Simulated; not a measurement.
# Scatterers in a linear Hf chain, part 2 of 6

Which defect blocks the current most, and in which spin?

DFT PBE, plane waves, PAW; relaxation of a chain's period (the session's first sound run).

So far, absolute moment (μB): step 2 (relaxation of atoms and period) 0.169.

## 3. The wire at its relaxed period

This step: DFT PBE, plane waves, PAW; channels and complex bands of a perfect chain.

At the relaxed period the Bloch states of the perfect chain are found at each energy: those that move forward count the open channels, and those that decay describe how a disturbance dies away inside the wire itself. An energy step of 0.035 eV is under the 0.039 eV that the program asks for its thermal average at 300 K.

The input, input.yaml:

```yaml
crystal:
  lattice:
    - [7.5, 0.0, 0.0]
    - [0.0, 7.5, 0.0]
    - [0.0, 0.0, 2.600242519]
  atoms:
    - { symbol: Hf, position: [0.5, 0.5, 0.0], spin: 0.06 }
magnetization:
  spin_polarized: true
kpoints:
  mp_grid: { grid: [1, 1, 31] }
scf:
  occupations: { method: fermi_dirac, width: 0.05 }
hamiltonian:
  xc: pbe
output:
  transmission:
    e_range: [-2, 2]
    de: 0.035
    kmesh: [1, 1]
    reduced_basis: true
    leads: [[0, 0]]
```

Started as:

```
> dft run input.yaml --threads 4 --pin off --max-ram 8192MiB --backend cpu --events-out ev --progress --plain --runs-dir out
```

Numbers of over 12 decimals in the logs are rounded to 6 here.

Log:

```text
[...]
Crystal: 1 atoms, lattice volume = 146.264 Å³
Basis set: ecut = 420 eV, 2873 PW (Γ)
Bands: 18, of which v1, the nominal top of the filled ones, is band 13 counted from 1 (12 counted from 0)
Symmetry: 16 space group operations
[...]
k-points: 16 of 31
[...]
Starting moments: Σ|m| = 0.06 μB on 1 of 1 site
[...]
SCF iter   1: F=—  HF=-15717.082336 eV  |F-HF|=—  |Δ(HF+E_count)|=         —  Δρ=1.50e-2 (↑1.49e-2 ↓1.50e-2)  dr2=2.18e0  dr2_m=1.96e-4  M=0.026 μB ∫|m|=0.026 μB  β_m=0.30  ethr=3.10e-3  ⟨swp⟩=5.8  Hψ=2569  notcnv=0
[...]
SCF iter  18: F=-15717.178241 eV  HF=-15717.178241 eV  |F-HF|=0.00e0  |Δ(HF+E_count)|=  1.07e-10  Δρ=3.62e-8 (↑3.07e-8 ↓3.62e-8)  dr2=2.73e-13  dr2_m=1.46e-12  M=0.215 μB ∫|m|=0.215 μB  ethr=1.00e-12  ⟨swp⟩=2.2  Hψ=1515  notcnv=0
SCF 1 converged in 18 iterations: F = -15717.178241 eV  dr2 = 2.73e-13
[...]
the search or the solves at the SCF's close seem to have found levels that the self-consistency loop had missed (the run counts 2). By its estimate they hold under 1e-12 electrons; where the run keeps them, the occupations were computed again with them
transmission: 8 of 48 steps passed
transmission: 12 of 48 steps passed
[...]
transmission: 48 of 48 steps passed
SCF converged after 18 iterations
Magnetization: 0.2151 μB (13.1075 up, 12.8925 down)
Absolute magnetization: 0.2160 μB (∫|ρ↑−ρ↓|, with the PAW one-centre terms)
[...]
Per-site moments (μB) at R_I (Å): [(0.076378, 1.072600)]
Free energy (F): -15717.178241 eV
[...]
Internal energy: -15717.156991 eV  (E = F + TS)
E sigma→0 (E₀):  -15717.167616 eV
Entropy (-TS):   -0.021250 eV (-21.250 meV/atom)
Fermi energy:    0.353833 eV
[...]
--- Band table (eV; the first three rows and the last of 32) ---
  k-point 0 ↑: bands = [... 9 lower, -12.1562, -11.9464, -3.5720, -0.7210, 0.2671, 0.4974, 1.4653, 1.4653, ... 1 higher]
  k-point 1 ↑: bands = [... 9 lower, -12.1549, -11.9497, -3.5144, -0.6790, 0.2839, 0.5136, 1.4603, 1.4603, ... 1 higher]
  k-point 2 ↑: bands = [... 9 lower, -12.1510, -11.9592, -3.3461, -0.5508, 0.3339, 0.5619, 1.4415, 1.4415, ... 1 higher]
  k-point 15 ↓: bands = [... 9 lower, -11.9997, -11.9997, -1.0035, -1.0035, 2.0063, 2.6561, 2.6995, 3.9509, ... 1 higher]
--- Transmission ---
  basis      : 497 plane waves across, 4 finite elements along
  points     : 1, standing for a mesh of 1 x 1
  filling    : by the input's occupations and mesh, since the crystals that have channels conduct as metals do. If one of these is a semiconductor, that mesh has misplaced its level
  energies   : 115 from -2.000000 to 1.990000 eV about the Fermi level, 0.035000 eV apart; the leads are filled to 0.000000 eV, and channels, transmission and decay are at -0.005000 eV
  crystal 0  : Hf1, at the sites [0, 0], period 2.6002 Å: whole cells are its period
    offset         : up to 0.0000 Å between an atom of the period and one for which it stands
    filled         : 11.8 meV over the level at which it is neutral
    channels       : 5.000000e0 up, 4.000000e0 down
    conductance    : 6.1811e14 S/m² at 300 K; may be off by some 0.0 % by where its bands' edges are placed, 0.2 % from the distance to neutral
```

It took 24 s on 4 threads of Arm Neoverse V2, shared host; peak memory 0.56 GiB.

The column dr2 measures how far the density is from self-consistency, as an energy; F and HF (Harris–Foulkes) agree once it is small.

Numbers from this step:

```
energy at zero smearing                                   : -15717.1676 eV
total moment                                              : 0.2151 μB
absolute moment                                           : 0.2160 μB
channels at the energy nearest the Fermi level, spin up   : 5
channels at the energy nearest the Fermi level, spin down : 4
conductance of the lead as this run defines it            : 4.487 G₀
band gap                                                  : 0 eV
```

The open channels of the lead by energy, zero at the Fermi level:

| energy (eV) | spin up | spin down |
| --- | --- | --- |
| -2.00 | 1 | 1 |
| -1.90 | 1 | 1 |
| -1.79 | 1 | 1 |
| -1.69 | 1 | 1 |
| -1.58 | 1 | 1 |
| -1.48 | 1 | 1 |
| -1.37 | 3 | 1 |
| -1.23 | 3 | 3 |
| -1.12 | 3 | 3 |
| -1.02 | 4 | 3 |
| -0.92 | 4 | 4 |
| -0.81 | 4 | 4 |
| -0.70 | 4 | 4 |
| -0.60 | 4 | 4 |
| -0.49 | 4 | 4 |
| -0.39 | 4 | 4 |
| -0.28 | 4 | 4 |
| -0.18 | 4 | 4 |
| -0.07 | 5 | 4 |
| -0.01 | 5 | 4 |
| 0.07 | 5 | 4 |
| 0.17 | 6 | 5 |
| 0.28 | 6 | 6 |
| 0.38 | 6 | 6 |
| 0.48 | 6 | 6 |
| 0.59 | 6 | 6 |
| 0.69 | 6 | 6 |
| 0.80 | 6 | 6 |
| 0.91 | 6 | 6 |
| 1.01 | 6 | 6 |
| 1.11 | 4 | 6 |
| 1.22 | 4 | 6 |
| 1.36 | 4 | 4 |
| 1.47 | 4 | 4 |
| 1.57 | 3 | 4 |
| 1.68 | 3 | 4 |
| 1.78 | 3 | 3 |
| 1.89 | 3 | 3 |
| 1.99 | 3 | 3 |

Spin up; the slowest values at each energy, most degenerate partners merged, listed up to 1.5 1/Å. The Im kz of the slowest decaying states by energy, zero at the Fermi level:

| energy (eV) | decay 1 (Å⁻¹) | decay 2 (Å⁻¹) | decay 3 (Å⁻¹) | decay 4 (Å⁻¹) |
| --- | --- | --- | --- | --- |
| -2.000 | 0.320 | 0.386 | 0.792 | 0.846 |
| -1.790 | 0.253 | 0.335 | 0.750 | 0.806 |
| -1.615 | 0.178 | 0.288 | 0.713 | 0.772 |
| -1.405 | 0.223 | 0.665 | 0.728 | 0.995 |
| -1.195 | 0.133 | 0.613 | 0.680 | 0.964 |
| -0.985 | 0.555 | 0.628 | 0.932 | 1.05 |
| -0.810 | 0.500 | 0.580 | 0.904 | 1.03 |
| -0.600 | 0.424 | 0.515 | 0.869 | 1.00 |
| -0.390 | 0.328 | 0.439 | 0.832 | 0.976 |
| -0.215 | 0.215 | 0.362 | 0.800 | 0.952 |
| -0.005 | 0.235 | 0.758 | 0.922 | 1.14 |
| 0.205 | 0.712 | 0.891 | 1.11 | 1.25 |
| 0.415 | 0.660 | 0.859 | 1.09 | 1.23 |
| 0.590 | 0.611 | 0.832 | 1.06 | 1.21 |
| 0.800 | 0.538 | 0.797 | 1.03 | 1.18 |
| 1.010 | 0.431 | 0.761 | 1.01 | 1.16 |
| 1.185 | 0.267 | 0.729 | 0.981 | 1.14 |
| 1.395 | 0.327 | 0.689 | 0.950 | 1.11 |
| 1.605 | 0.0631 | 0.352 | 0.647 | 0.918 |
| 1.815 | 0.106 | 0.363 | 0.601 | 0.884 |

Spin down; the slowest values at each energy, most degenerate partners merged, listed up to 1.5 1/Å. Table of Im kz of the slowest decaying states by energy, zero at the Fermi level:

| energy (eV) | decay 1 (Å⁻¹) | decay 2 (Å⁻¹) | decay 3 (Å⁻¹) | decay 4 (Å⁻¹) |
| --- | --- | --- | --- | --- |
| -2.000 | 0.341 | 0.415 | 0.832 | 0.856 |
| -1.790 | 0.281 | 0.366 | 0.793 | 0.818 |
| -1.615 | 0.217 | 0.322 | 0.759 | 0.784 |
| -1.405 | 0.0870 | 0.261 | 0.715 | 0.741 |
| -1.195 | 0.187 | 0.668 | 0.694 | 0.980 |
| -0.985 | 0.0536 | 0.616 | 0.643 | 0.949 |
| -0.810 | 0.568 | 0.597 | 0.922 | 1.04 |
| -0.600 | 0.504 | 0.535 | 0.888 | 1.01 |
| -0.390 | 0.429 | 0.463 | 0.852 | 0.983 |
| -0.215 | 0.353 | 0.391 | 0.820 | 0.959 |
| -0.005 | 0.228 | 0.280 | 0.780 | 0.930 |
| 0.205 | 0.0281 | 0.737 | 0.899 | 1.12 |
| 0.415 | 0.688 | 0.868 | 1.10 | 1.23 |
| 0.590 | 0.644 | 0.840 | 1.08 | 1.22 |
| 0.800 | 0.581 | 0.806 | 1.05 | 1.19 |
| 1.010 | 0.498 | 0.770 | 1.02 | 1.17 |
| 1.185 | 0.384 | 0.739 | 0.995 | 1.15 |
| 1.395 | 0.301 | 0.700 | 0.964 | 1.12 |
| 1.605 | 0.339 | 0.658 | 0.933 | 1.10 |
| 1.815 | 0.0696 | 0.356 | 0.613 | 0.900 |

By hand: the program gives 6.1811 × 10^14 S/m² over the cell's cross-section of 56.25 Å² = 5.625 × 10^-19 m², so one cell conducts 3.477 × 10^-4 S. Divided by G0 = 2e²/h = 7.748 × 10^-5 S this is 4.49 G0, a resistance of 2.88 kΩ.

At the computed energy nearest the Fermi level there are 5 spin-up and 4 spin-down channels, and the thermal average gives 4.49 G₀.

## 4. Relaxing the junction, 12 atoms, defect one Hf replaced by Sn

This step: DFT PBE, plane waves, PAW; relaxation of a junction in a chain, ends held.

System of this step: linear Hf chain, one Hf replaced by Sn. The cell holds 12 atoms: 11 Hf and 1 Sn. Cell: a = 7.500 Å, b = 7.500 Å, c = 30.555 Å, α = 90.0°, β = 90.0°, γ = 90.0°. Regions: held atoms, 7 atoms (7 Hf); free atoms, 5 atoms (4 Hf and 1 Sn). Vacuum lies along a and b. The structure's axis is c.

5 atoms at the defect are free to relax, while 7 stay where the perfect chain has them, so that the ends still repeat as a lead.

The input, input.yaml:

```yaml
crystal:
  lattice:
    - [7.5, 0.0, 0.0]
    - [0.0, 7.5, 0.0]
    - [0.0, 0.0, 30.5549102285]
  atoms:
    - { symbol: Hf, position: [0.5, 0.5, 0.0], spin: 0.06 }
    - { symbol: Hf, position: [0.5, 0.5, 0.085100643], spin: 0.06 }
    - { symbol: Hf, position: [0.5, 0.5, 0.170201287], spin: 0.06 }
    - { symbol: Hf, position: [0.5, 0.5, 0.25530193], spin: 0.06 }
    - { symbol: Hf, position: [0.5, 0.5, 0.340402574], spin: 0.06 }
    - { symbol: Hf, position: [0.5, 0.5, 0.425503217], spin: 0.06 }
    - { symbol: Sn, position: [0.5, 0.5, 0.5] }
    - { symbol: Hf, position: [0.5, 0.5, 0.574496783], spin: 0.06 }
    - { symbol: Hf, position: [0.5, 0.5, 0.659597426], spin: 0.06 }
    - { symbol: Hf, position: [0.5, 0.5, 0.74469807], spin: 0.06 }
    - { symbol: Hf, position: [0.5, 0.5, 0.829798713], spin: 0.06 }
    - { symbol: Hf, position: [0.5, 0.5, 0.914899357], spin: 0.06 }
magnetization:
  spin_polarized: true
kpoints:
  mp_grid: { grid: [1, 1, 2] }
scf:
  occupations: { method: fermi_dirac, width: 0.05 }
hamiltonian:
  xc: pbe
relax:
  constraints: [{ sites: [0, 1, 2, 3, 9, 10, 11] }]
  f_tol: 0.03
  max_steps: 40
```

Log:

```text
[...]
Crystal: 12 atoms, lattice volume = 1718.714 Å³
Basis set: ecut = 420 eV, 33703 PW (Γ), exchange–correlation on 108×108×432 points (8 copies of the dense FFT grid, shifted against one another)
Bands: 181, of which v1, the nominal top of the filled ones, is band 150 counted from 1 (149 counted from 0)
Symmetry: 16 space group operations
[...]
k-points: 2
[...]
Starting moments: Σ|m| = 0.66 μB on 11 of 12 sites
[...]
SCF iter   1: F=—  HF=-178908.482383 eV  |F-HF|=—  |Δ(HF+E_count)|=         —  Δρ=1.47e-2 (↑1.47e-2 ↓1.47e-2)  dr2=2.92e1  dr2_m=1.43e-3  M=0.422 μB ∫|m|=0.423 μB  β_m=0.30  ethr=3.10e-3  ⟨swp⟩=7.0  Hψ=2601  notcnv=0
[...]
SCF iter  24: F=-178909.147814 eV  HF=-178909.147814 eV  |F-HF|=3.73e-7  |Δ(HF+E_count)|=   3.73e-7  Δρ=1.84e-6 (↑1.84e-6 ↓1.34e-6)  dr2=3.46e-7  dr2_m=1.99e-8  M=1.328 μB ∫|m|=1.355 μB  ethr=1.76e-10  ⟨swp⟩=2.0  Hψ=2281  notcnv=0
[...]
SCF 1 converged in 24 iterations: F = -178909.147814 eV  dr2 = 3.46e-7
[...]
relax step   1: F+E_penalty+E_count = -178909.14781402 eV  Δ(F+E_penalty+E_count) = +0.000e0 eV  max|allowed force component| = 8.475e0 eV/Å  Δτ_max = 0.0000 Å  (24 SCF iters, dr2 threshold 2.25e-5 eV, accepted)
[...]
Starting moments: Σ|m| = 0.66 μB on 11 of 12 sites; this step starts from the density that it was given
[...]
SCF iter  11: F=-178911.143351 eV  HF=-178911.143353 eV  |F-HF|=2.13e-6  |Δ(HF+E_count)|=   4.40e-6  Δρ=5.43e-6 (↑5.43e-6 ↓4.06e-6)  dr2=2.89e-6  dr2_m=1.10e-7  M=2.349 μB ∫|m|=2.380 μB  ethr=3.46e-9  ⟨swp⟩=2.2  Hψ=2473  notcnv=0
SCF 2 converged in 11 iterations: F = -178911.143351 eV  dr2 = 2.89e-6
[...]
relax step   2: F+E_penalty+E_count = -178911.14335071 eV  Δ(F+E_penalty+E_count) = -1.996e0 eV  max|allowed force component| = 2.133e0 eV/Å  Δτ_max = 0.1950 Å  (11 SCF iters, dr2 threshold 1.00e-4 eV, accepted)
[...]
SCF iter   9: F=-178911.432055 eV  HF=-178911.432057 eV  |F-HF|=1.98e-6  |Δ(HF+E_count)|=   2.59e-6  Δρ=4.78e-6 (↑4.78e-6 ↓4.03e-6)  dr2=2.56e-6  dr2_m=1.83e-7  M=2.718 μB ∫|m|=2.795 μB  ethr=1.57e-9  ⟨swp⟩=2.0  Hψ=2165  notcnv=0
SCF 3 converged in 9 iterations: F = -178911.432055 eV  dr2 = 2.56e-6
relax step   3: F+E_penalty+E_count = -178911.43205457 eV  Δ(F+E_penalty+E_count) = -2.887e-1 eV  max|allowed force component| = 1.732e-1 eV/Å  Δτ_max = 0.1159 Å  (9 SCF iters, dr2 threshold 1.00e-4 eV, accepted)
[...]
relax step   4: F+E_penalty+E_count = -178911.43400868 eV  Δ(F+E_penalty+E_count) = -1.954e-3 eV  max|allowed force component| = 3.950e-3 eV/Å  Δτ_max = 0.0068 Å  (8 SCF iters, dr2 threshold 1.88e-6 eV, accepted)
[...]
SCF iter   4: F=-178911.434009 eV  HF=-178911.434009 eV  |F-HF|=1.34e-9  |Δ(HF+E_count)|=   1.19e-8  Δρ=1.71e-7 (↑1.71e-7 ↓1.39e-7)  dr2=2.26e-9  dr2_m=2.90e-10  M=2.724 μB ∫|m|=2.804 μB  ethr=3.21e-12  ⟨swp⟩=2.0  Hψ=2079  notcnv=0
SCF 5 converged in 4 iterations: F = -178911.434009 eV  dr2 = 2.26e-9
relax step   5: F+E_penalty+E_count = -178911.43400882 eV  Δ(F+E_penalty+E_count) = -1.473e-7 eV  max|allowed force component| = 4.009e-3 eV/Å  Δτ_max = 0.0000 Å  (4 SCF iters, accepted)
SCF converged after 4 iterations
Magnetization: 2.7240 μB (151.3620 up, 148.6380 down)
Absolute magnetization: 2.8213 μB (∫|ρ↑−ρ↓|, with the PAW one-centre terms)
[...]
Per-site moments (μB) at R_I (Å): [(0.036352, 1.072600), (0.110919, 1.072600), (0.095275, 1.072600), (0.098509, 1.027224), (0.065701, 0.987502), (0.074843, 0.987502), (-0.00311371, 1.069424), (0.074843, 0.987502), (0.065701, 0.987502), (0.098509, 1.027224), (0.095275, 1.072600), (0.110919, 1.072600)]
Free energy (F): -178911.434009 eV
[...]
Internal energy: -178911.240960 eV  (E = F + TS)
E sigma→0 (E₀):  -178911.337484 eV
Entropy (-TS):   -0.193049 eV (-16.087 meV/atom)
Fermi energy:    0.230696 eV
[...]
--- Forces (eV/Å), atoms counted from 1 ---
  atom   1  Hf     0.00000000     0.00000000     0.00000000
  atom   2  Hf     0.00000000     0.00000000    -0.22090876
  atom   3  Hf     0.00000000     0.00000000     0.27127787
  atom   4  Hf     0.00000000    -0.00000000    -1.47759632
  atom   5  Hf    -0.00000000     0.00000000     0.00110572
  atom   6  Hf    -0.00000000    -0.00000000     0.00400928
  atom   7  Sn     0.00000000     0.00000000     0.00000000
  atom   8  Hf    -0.00000000     0.00000000    -0.00400928
  atom   9  Hf    -0.00000000     0.00000000    -0.00110572
  atom  10  Hf     0.00000000     0.00000000     1.47759632
  atom  11  Hf     0.00000000     0.00000000    -0.27127787
  atom  12  Hf     0.00000000     0.00000000     0.22090876
  max |Σ_I F_I| component: 2.50e-16 eV/Å
--- Relaxed structure (5 steps of the walk, 5 accepted, 0 SCFs on fresh bases) ---
  F+E_penalty+E_count = -178911.43400882 eV   max|allowed force component| = 4.009e-3 eV/Å
  atoms:
    - { symbol: Hf, position: [0.5, 0.5, 0.0] }
    - { symbol: Hf, position: [0.5, 0.5, 0.085100643] }
    - { symbol: Hf, position: [0.5, 0.5, 0.170201287] }
    - { symbol: Hf, position: [0.5, 0.5, 0.25530193] }
    - { symbol: Hf, position: [0.5, 0.5, 0.336802] }
    - { symbol: Hf, position: [0.5, 0.5, 0.415151] }
    - { symbol: Sn, position: [0.5, 0.5, 0.5] }
    - { symbol: Hf, position: [0.5, 0.5, 0.584849] }
    - { symbol: Hf, position: [0.5, 0.5, 0.663198] }
    - { symbol: Hf, position: [0.5, 0.5, 0.744698] }
    - { symbol: Hf, position: [0.5, 0.5, 0.829798713] }
    - { symbol: Hf, position: [0.5, 0.5, 0.914899357] }
```

The job ended after 2.7 min (4 threads; peak memory 4.6 GiB).

Relaxation path:

| step | energy less that of the first step (eV) | largest force component (eV/Å) |
| --- | --- | --- |
| 1 | 0.0000 | 8.4746 |
| 2 | -1.9955 | 2.1326 |
| 3 | -2.2842 | 0.1732 |
| 4 | -2.2862 | 0.0040 |
| 5 | -2.2862 | 0.0040 |

Forces are held to the 16 operations that the run works with; a distortion that breaks them can't arise in this run.

The atoms that moved most (Å):

| atom | dx | dy | dz | length |
| --- | --- | --- | --- | --- |
| Hf8 | 0.000 | 0.000 | 0.316 | 0.316 |
| Hf6 | 0.000 | 0.000 | -0.316 | 0.316 |
| Hf5 | 0.000 | 0.000 | -0.110 | 0.110 |
| Hf9 | 0.000 | 0.000 | 0.110 | 0.110 |

Numbers from this step:

- energy at zero smearing: -178911.3375 eV
- total moment: 2.724 μB
- absolute moment: 2.821 μB

Site moment by atom:

| atom | site moment (μB) |
| --- | --- |
| Hf1 | 0.036 |
| Hf2 | 0.111 |
| Hf3 | 0.095 |
| Hf4 | 0.099 |
| Hf5 | 0.066 |
| Hf6 | 0.075 |
| Sn7 | -0.003 |
| Hf8 | 0.075 |
| Hf9 | 0.066 |
| Hf10 | 0.099 |
| Hf11 | 0.095 |
| Hf12 | 0.111 |

The largest force component on a free atom ends at 0.004 eV/Å, under the limit of 0.03. Sn ends nearest to Hf at 2.59 Å and Hf at 2.59 Å.

[end of part 2 of 6]

[Logs are printed without paths, hosts, clocks, repeated set-up lines and the standing remarks that a program may print on its own settings, such as how far it seeks lower states.]

[Hosts, paths, dates, database ids (printed as entryN), source tags and the programs' standing remarks are cut or masked in the printed files.]
